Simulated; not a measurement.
# WS2/WS2/WS2 (multilayer of trigonal-prismatic sheets): the gap up the ladder of methods

What gap does each level of theory give for WS2/WS2/WS2 (multilayer of trigonal-prismatic sheets), and in what time?

Calculated with an electronic-structure code; density functionals, hybrids and G0W0, plane waves, PAW.

### Step 1. Set-up

The cell holds 9 atoms: 3 W and 6 S. Cell: a = 3.156 Å, b = 3.156 Å, c = 53.800 Å, α = 90.0°, β = 90.0°, γ = 120.0°. Regions: layer 1 (WS2), 3 atoms (1 W and 2 S); layer 2 (WS2), 3 atoms (1 W and 2 S); layer 3 (WS2), 3 atoms (1 W and 2 S). Vacuum lies along c.

The structure was relaxed with PBE-D3(BJ). At the settings of the band run the largest force is still 0.12 eV/Å. The runs that relaxed it are not among those shown. Spin-orbit coupling is left out unless a step names it. The default PAW set here is soft_2. Its files were made with PBE. The Coulomb interaction is cut off across the vacuum.

### Step 2. PBE on the 9×9×1 mesh

Levels along a band path and on the mesh show where this functional puts the band edges.

This step: DFT, PBE, plane waves, PAW.

Input file input.yaml:

```yaml
crystal:
  lattice:
    - [3.1558784816, 0.0, 0.0]
    - [-1.5779392408, 2.7330709363, 0.0]
    - [0.0, 0.0, 53.8]
  atoms:
    - { symbol: W, position: [0.3333333333, 0.6666666667, 0.3870100169] }
    - { symbol: S, position: [0.6666666667, 0.3333333333, 0.4162776184] }
    - { symbol: S, position: [0.6666666667, 0.3333333333, 0.3577055322] }
    - { symbol: W, position: [0.6666666667, 0.3333333333, 0.5] }
    - { symbol: S, position: [0.3333333333, 0.6666666667, 0.5292536339] }
    - { symbol: S, position: [0.3333333333, 0.6666666667, 0.4707463661] }
    - { symbol: W, position: [0.3333333333, 0.6666666667, 0.6129899831] }
    - { symbol: S, position: [0.6666666667, 0.3333333333, 0.6422944678] }
    - { symbol: S, position: [0.6666666667, 0.3333333333, 0.5837223816] }
  periodic: [true, true, false]
kpoints:
  mp_grid: { grid: [9, 9, 1] }
  band_path:
    path:
      - [0, 0, 0]
      - [0.5, 0, 0]
      - [0.3333333333333, 0.3333333333333, 0]
      - [0, 0, 0]
    npoints: 10
hamiltonian:
  xc: pbe
scf:
  occupations: { method: fermi_dirac, width: 0.02 }
  n_extra_bands: 7
output:
  eigenvalues: true
  forces: true
  stress: true
  write_density: true
  write_potential: true
  elf: true
  volumetric_format: npy
```

Launch:

```
dft run input.yaml --threads 3 --pin off --max-ram 92160MiB --backend cuda --events-out ev --progress --plain --runs-dir out --devices 1 --max-vram 13GiB
```

Numbers of over 12 decimals in the logs are rounded to 6 here.

The log of the run:

```text
scf.n_extra_bands = 7 over 39 filled bands (N_el = 78.0): the run solves 46 bands
GPUs: using 1 of 1 available (devices: 1).
Engine: dft, x86_64-unknown-linux-gnu
Pseudopotentials: kind: paw
Pseudopotential: W, paw, valence charge 14, recommended cutoff 420 eV (normal), W.paw
Pseudopotential: S, paw, valence charge 6, recommended cutoff 420 eV (normal), S.paw
Functional definition: PBE
  parameter kappa = 0.804
  parameter beta = 0.066725
  exchange = pbe_x(kappa = kappa, mu = beta*pi^2/3)
  correlation = pbe_c(beta = beta)
device memory: the entry about to start is reckoned to put 6.0 GiB on a device that reports 35.3 GiB free (of which the cap on the GPU budget leaves the run 13.0 GiB)
GPU FFT provider: cuFFT
GPU libraries: cuBLAS 13.8.2, cuFFT 12.4.0, cuSOLVER 12.3.4
Crystal: 9 atoms, lattice volume = 464.038 Å³
Basis set: ecut = 420 eV, 8963 PW (Γ), exchange–correlation on 48×48×720 points (8 copies of the dense FFT grid, shifted against one another)
Bands: 46, of which v1, the nominal top of the filled ones, is band 39 counted from 1 (38 counted from 0)
Symmetry: 12 space group operations
Space group: P-6m2 (ITA 187), of the structure as read, at distance tolerance 7.7e-5 Å
k-points: 12 of 81 (time reversal used)
Non-local potential: W, projectors of the file, l = 0: 3, l = 1: 2, l = 2: 2, l = 3: 1
Non-local potential: S, projectors of the file, l = 0: 2, l = 1: 2, l = 2: 2
PAW form: soft (Blöchl's): semilocal exchange-correlation on the pseudo side does not see the compensation charge
PAW one-centre angular grid: W, 590 points (default); XC on 64 Gauss nodes
PAW one-centre angular grid: S, 110 points (default); XC on 64 Gauss nodes
Initial density: superposition of atomic densities (neutral atoms: chi_scale 0, normalization atom), corrected by the library's trained network
Initial wavefunctions: pseudopotential atomic-orbital guess
GPU buffer pool allocated for 207360 grid points (all kernels)
GPU transforms: local potential and band sums: pruned to the plane-wave sphere, on 24×24×360
Functional: x = pbe(κ = 0.804, μ = 0.219515), c = pbe(β = 0.066725)
SCF iter   1: F=—  HF=-36574.124337 eV  |F-HF|=—  |Δ(HF+E_count)|=         —  Δρ=3.18e-3  dr2=6.32e-2  ethr=1.77e-3  ⟨swp⟩=11.8  Hψ=3576  notcnv=0
preconditioner: auto → Resta (q_TF=auto, 2.027 Å⁻¹)  ε∞=3.4  [insulator: Δε(μ)=1.200 eV  Ē_g=8.225 eV  σ=0.020 eV  W_gap=1.00  n_scr=34 (ndim 8)  ℏωp=12.7 eV  f_vac=0.650  D(μ)=0.00/eV (n_scr^D=0)  ε∞_Penn≈3.4  vacuum switching on, ρ_ref=4.9e-3 e/Å³]
SCF iter   2: F=—  HF=-36574.137799 eV  |F-HF|=—  |Δ(HF+E_count)|=   1.35e-2  Δρ=1.90e-3  dr2=3.45e-2  ethr=8.10e-5  ⟨swp⟩=4.4  Hψ=1544  notcnv=0  defer=19
SCF iter   3: F=—  HF=-36574.138052 eV  |F-HF|=—  |Δ(HF+E_count)|=   2.53e-4  Δρ=1.22e-3  dr2=3.21e-3  ethr=4.42e-5  ⟨swp⟩=4.2  Hψ=1137  notcnv=0  defer=20
SCF iter   4: F=—  HF=-36574.142294 eV  |F-HF|=—  |Δ(HF+E_count)|=   4.24e-3  Δρ=4.13e-4  dr2=1.58e-3  ethr=4.12e-6  ⟨swp⟩=3.8  Hψ=1366  notcnv=0  defer=20
SCF iter   5: F=—  HF=-36574.142286 eV  |F-HF|=—  |Δ(HF+E_count)|=   8.03e-6  Δρ=8.63e-5  dr2=4.64e-5  ethr=2.03e-6  ⟨swp⟩=2.8  Hψ=940  notcnv=0  defer=19
SCF iter   6: F=—  HF=-36574.142629 eV  |F-HF|=—  |Δ(HF+E_count)|=   3.43e-4  Δρ=3.32e-5  dr2=8.49e-6  ethr=5.95e-8  ⟨swp⟩=3.6  Hψ=1407  notcnv=0  defer=19
SCF iter   7: F=—  HF=-36574.142631 eV  |F-HF|=—  |Δ(HF+E_count)|=   2.57e-6  Δρ=9.95e-6  dr2=9.85e-7  ethr=1.09e-8  ⟨swp⟩=2.8  Hψ=976  notcnv=0  defer=19
SCF iter   8: F=—  HF=-36574.142632 eV  |F-HF|=—  |Δ(HF+E_count)|=   2.68e-7  Δρ=3.42e-6  dr2=1.10e-7  ethr=1.26e-9  ⟨swp⟩=3.2  Hψ=1167  notcnv=0  defer=19
SCF iter   9: F=—  HF=-36574.142632 eV  |F-HF|=—  |Δ(HF+E_count)|=   2.08e-9  Δρ=3.00e-6  dr2=1.32e-7  ethr=1.28e-10  ⟨swp⟩=26.1  Hψ=7144  notcnv=0
SCF iter  10: F=-36574.142632 eV  HF=-36574.142632 eV  |F-HF|=1.50e-9  |Δ(HF+E_count)|=   1.86e-8  Δρ=4.99e-7  dr2=9.98e-10  ethr=1.28e-10  ⟨swp⟩=13.7  Hψ=5613  notcnv=0
SCF 1 converged in 10 iterations: F = -36574.142632 eV  dr2 = 9.98e-10
[...]
device memory: the entry about to start is reckoned to put 4.2 GiB on a device that reports 35.2 GiB free (of which the cap on the GPU budget leaves the run 13.0 GiB)
NSCF: frozen V_eff on 31 k-points
SCF converged after 10 iterations
Free energy (F): -36574.142632 eV
Harris-Foulkes:  -36574.142632 eV  (|F-HF|=1.50e-9)
Internal energy: -36574.142632 eV  (E = F + TS)
E sigma→0 (E₀):  -36574.142632 eV
Fermi energy:    -4.540969 eV
--- Per-component energies (eV) ---
  E_band       = -1867.870014
  E_kinetic    = 2000.931255
  E_local      = -487659.454325  (includes V_loc(G=0)·N_el)
  E_nonlocal   = 172.112227
  E_hartree    = 242635.108998
  E_xc         = -1387.358214
  E_vxc        = -1246.307056  (∫ρ·V_xc dr)
  E_paw        = -29289.464738  (= ΣΔE_a)
  E_vpaw       = -405.358930  (= ΣTr[D̂ρ^β])
  E_aug_tail   = -0.000186  (compensation charges beyond the density's cutoff)
  E_ewald      = 236953.982351
  E_smearing   = -0.000000  (= −TS)
  E_closure    = -0.000000  (closes the sum)
  Σ components = -36574.142632   (vs F -36574.142632, Δ=0.00e0)
--- Forces (eV/Å), atoms counted from 1 ---
  atom   1  W      0.00000000     0.00000000    -0.08953241
  atom   2  S      0.00000000    -0.00000000    -0.01769765
  atom   3  S      0.00000000    -0.00000000    -0.11991536
  atom   4  W      0.00000000    -0.00000000    -0.00000000
  atom   5  S      0.00000000     0.00000000     0.00059999
  atom   6  S      0.00000000     0.00000000    -0.00059999
  atom   7  W      0.00000000     0.00000000     0.08953241
  atom   8  S     -0.00000000    -0.00000000     0.11991536
  atom   9  S      0.00000000    -0.00000000     0.01769765
  max |Σ_I F_I| component: 2.66e-17 eV/Å
--- 2D stress c σ (N/m, compression-positive) ---
        6.851221       0.000000       0.000000
       -0.000000       6.851221       0.000000
        0.000000       0.000000       0.000000
  P = ½ c Tr σ = 6.8512 N/m
--- Band table (eV; the first three rows and the last of 12) ---
  k-point 0: bands = [... 35 lower, -7.0385, -6.1024, -5.5019, -5.1342, -2.7775, -2.7775, -2.7694, -2.7694, ... 3 higher]
  k-point 1: bands = [... 35 lower, -6.7116, -6.1270, -5.7085, -5.5020, -3.0880, -3.0233, -2.9262, -2.9016, ... 3 higher]
  k-point 2: bands = [... 35 lower, -6.9598, -6.4745, -6.3953, -6.3848, -3.6291, -3.3657, -3.1824, -3.0792, ... 3 higher]
  k-point 11: bands = [... 35 lower, -8.0294, -5.7930, -5.7036, -5.6224, -3.7699, -3.7565, -3.7564, -2.9130, ... 3 higher]
```

Elapsed: 12 s, on 1 × NVIDIA H100 80GB HBM3 (shared by 6 runs) with 3 threads of AMD EPYC 7R13 (Zen 3), shared host; peak memory 1.1 GiB; 22 s of CPU time.

This step gave:

| Quantity | Value |
| --- | --- |
| filled bands | 39 |
| gap | 1.134 eV |
| valence top at | Γ |
| conduction bottom at | k = (0.167, 0.167, 0.000) |
| least direct gap | 1.852 eV |
| cell height | 53.80 Å |
| thickness between outer atoms | 15.31 Å |
| ionisation potential (top face) | 5.134 eV |
| electron affinity (top face) | 4.000 eV |

Over mesh and path the gap is 1.134 eV, from k = Γ to k = (0.167, 0.167, 0.000). The least direct gap found is 1.852 eV, at k = (0.333, 0.333, 0.000). On the 9×9×1 mesh alone the same run gives 1.236 eV, so that mesh misses an edge of PBE: 1.236 − 1.134 = +0.102 eV.

### Step 3. PBE+SOC on the 9×9×1 mesh

This run has two-component orbitals with spin-orbit coupling.

This step: DFT, PBE with spin-orbit coupling, plane waves, PAW.

input.yaml, as its differences from that of step 2:

```diff
@@ -20,7 +20,7 @@
     path:
-      - [0, 0, 0]
-      - [0.5, 0, 0]
-      - [0.3333333333333, 0.3333333333333, 0]
-      - [0, 0, 0]
-    npoints: 10
+      - [0.0, 0.0, 0.0]
+      - [0.5, 0.0, 0.0]
+      - [0.3333333333, 0.3333333333, 0.0]
+      - [0.1666666667, 0.1666666667, 0.0]
+    npoints: 1
 hamiltonian:
@@ -29,3 +29,6 @@
   occupations: { method: fermi_dirac, width: 0.02 }
-  n_extra_bands: 7
+  n_extra_bands: 14
+magnetization:
+  noncollinear: true
+  spin_orbit: true
 output:
```

The log of the run:

```text
[...]
GPUs: using 1 of 1 available (devices: 1).
[...]
non-collinear run that drives no moment, with spin-orbit: no starting moment large enough to seed its density (crystal.atoms[].spin), no starting occupations that ask for one, no magnetisation constraint and no magnetic field, so the semilocal B_xc is pinned to zero
[...]
GPU FFT provider: cuFFT
GPU libraries: cuBLAS 13.8.2, cuFFT 12.4.0, cuSOLVER 12.3.4
Crystal: 9 atoms, lattice volume = 464.038 Å³
Basis set: ecut = 420 eV, 8963 PW (Γ), exchange–correlation on 48×48×720 points (8 copies of the dense FFT grid, shifted against one another)
Bands: 92, of which v1, the nominal top of the filled ones, is band 78 counted from 1 (77 counted from 0)
Symmetry: 12 space group operations + 12 with time reversal
[...]
k-points: 12 of 81 (time reversal used)
[...]
atom   5  S      0.00000000     0.00000000    -0.00179639
  atom   6  S      0.00000000     0.00000000     0.00179639
  atom   7  W     -0.00000000     0.00000000     0.08932341
  atom   8  S     -0.00000000    -0.00000000     0.11667462
  atom   9  S      0.00000000    -0.00000000     0.02021302
  max |Σ_I F_I| component: 1.39e-17 eV/Å
--- 2D stress c σ (N/m, compression-positive) ---
        6.693843       0.000000       0.000000
       -0.000000       6.693843       0.000000
        0.000000       0.000000       0.000000
  P = ½ c Tr σ = 6.6938 N/m
--- Band table (eV; the first three rows and the last of 12) ---
  k-point 0: bands = [... 74 lower, -5.4809, -5.4809, -5.1142, -5.1142, -2.8680, -2.8680, -2.8503, -2.8503, ... 10 higher]
  k-point 1: bands = [... 74 lower, -5.6917, -5.6917, -5.4842, -5.4842, -3.1589, -3.1589, -3.1028, -3.1028, ... 10 higher]
  k-point 2: bands = [... 74 lower, -6.3751, -6.3751, -6.3624, -6.3624, -3.6662, -3.6662, -3.4277, -3.4277, ... 10 higher]
  k-point 11: bands = [... 74 lower, -5.9035, -5.4876, -5.4859, -5.4616, -3.8185, -3.8046, -3.7985, -3.7755, ... 10 higher]
[key lines of the parts left out:]
SCF converged after 11 iterations
Magnetization: |M| = 0.0000 μB,  M = (+0.0000, +0.0000, +0.0000) μB
Free energy (F): -36647.961440 eV
Fermi energy:    -4.547992 eV
```

It took 11 s on 1 × NVIDIA H100 80GB HBM3 (shared by 6 runs) with 3 threads; peak memory 1.5 GiB; 19 s of CPU time.

This step gave:

```yaml
gap: 1.079 eV
valence_top_at: Γ
conduction_bottom_at: k = (0.167, 0.167, 0.000)
least_direct_gap: 1.643 eV
cell_height: 53.80 Å
thickness_between_outer_atoms: 15.31 Å
ionisation_potential_top_face: 5.114 eV
electron_affinity_top_face: 4.035 eV
```

Over mesh and listed points the gap is 1.079 eV, from k = Γ to k = (0.167, 0.167, 0.000). The least direct gap found is 1.643 eV, at k = (0.333, 0.333, 0.000). On the 9×9×1 mesh alone the same run gives 1.181 eV, so that mesh misses an edge of PBE+SOC: 1.181 − 1.079 = +0.102 eV. PBE+SOC against PBE: 1.079 − 1.134 = −0.055 eV, with the same mesh, set of files (read in its fully relativistic form for the spin-orbit run) and cutoff, and both edges at the same k points. The spin-orbit run sees mesh and listed points alone, so its gap is an upper bound: the coupling can move an edge off these points, the more so as this crystal has no centre of inversion, and the change over the zone, its sign included where it is small, is not known. The program's warnings for this run: xc potential rough in thin density.

### Step 4. HSE06 on the 9×9×1 mesh

HSE06 mixes in a quarter of exact exchange at short range.

This step: DFT, HSE06, plane waves, PAW.

input.yaml, as its differences from that of step 3:

```diff
@@ -26,16 +26,7 @@
 hamiltonian:
-  xc: pbe
+  xc: hse06
 scf:
-  occupations: { method: fermi_dirac, width: 0.02 }
-  n_extra_bands: 14
-magnetization:
-  noncollinear: true
-  spin_orbit: true
+  occupations: { method: fixed }
+  n_extra_bands: 7
 output:
   eigenvalues: true
-  forces: true
-  stress: true
-  write_density: true
-  write_potential: true
-  elf: true
-  volumetric_format: npy
```

The log of the run:

```text
[...]
GPUs: using 1 of 1 available (devices: 1).
[...]
davidson cushion auto → on  (no smearing: the cushion is to keep the highest requested band from converging to the state above it; pin scf.eigensolver.cushion to override)
[...]
GPU FFT provider: cuFFT
GPU libraries: cuBLAS 13.8.2, cuFFT 12.4.0, cuSOLVER 12.3.4
Crystal: 9 atoms, lattice volume = 464.038 Å³
Basis set: ecut = 420 eV, 8963 PW (Γ)
[...]
k-point 0: bands = [... 35 lower, -7.7309, -6.5728, -5.9366, -5.5184, -2.4654, -2.4654, -2.4568, -2.4568, ... 3 higher]
  k-point 1: bands = [... 35 lower, -7.3696, -6.6149, -6.1720, -5.9250, -2.8346, -2.7632, -2.6445, -2.6430, ... 3 higher]
  k-point 2: bands = [... 35 lower, -7.6579, -7.0096, -6.9266, -6.9095, -3.4278, -3.1451, -2.9525, -2.8389, ... 3 higher]
  k-point 11: bands = [... 35 lower, -8.8599, -6.2020, -6.1068, -6.0189, -3.6786, -3.6647, -3.6646, -2.5907, ... 3 higher]
  the weakly bound empty levels are not read free of the cell's end (exact_exchange)
[key lines of the parts left out:]
Free energy (F): -36580.280851 eV
Fermi energy:    -5.518437 eV
```

The job ended after 75 s (1 × NVIDIA H100 80GB HBM3 (shared by 6 runs) with 3 threads; peak memory 2.4 GiB).

Numbers from this step:

| Property | Result |
| --- | --- |
| gap | 1.677 eV |
| valence top at | Γ |
| conduction bottom at | k = (0.167, 0.167, 0.000) |
| least direct gap | 2.340 eV |
| ionisation potential (top face) | 5.518 eV |
| electron affinity (top face) | 3.841 eV |
| exact-exchange fraction | 0.25 |

Over mesh and listed points the gap is 1.677 eV, from k = Γ to k = (0.167, 0.167, 0.000). The least direct gap found is 2.340 eV, at k = (0.333, 0.333, 0.000). On the 9×9×1 mesh alone the same run gives 1.788 eV, so that mesh misses an edge of HSE06: 1.788 − 1.677 = +0.111 eV. HSE06 against PBE: 1.677 − 1.134 = +0.543 eV, with the same mesh, files and cutoff, and both edges at the same k points.

(Continued in part 2 of 2.)

[Paths, hosts, dates, memory and timing lines, banners, echoed tables and standing remarks are left out of the program output.]

[Logs are printed without paths, hosts, clocks, repeated set-up lines and the standing remarks that a program may print on its own settings, such as how far it seeks lower states.]

[Runs of the session that timed out or met a known fault of the program may be left out.]

[Cells called generated may have been cut or substituted from an entry of the Crystallography Open Database or the Materials Project.]

[Hosts, paths, dates, database ids (printed as entryN), source tags and the programs' standing remarks are cut or masked in the printed files.]
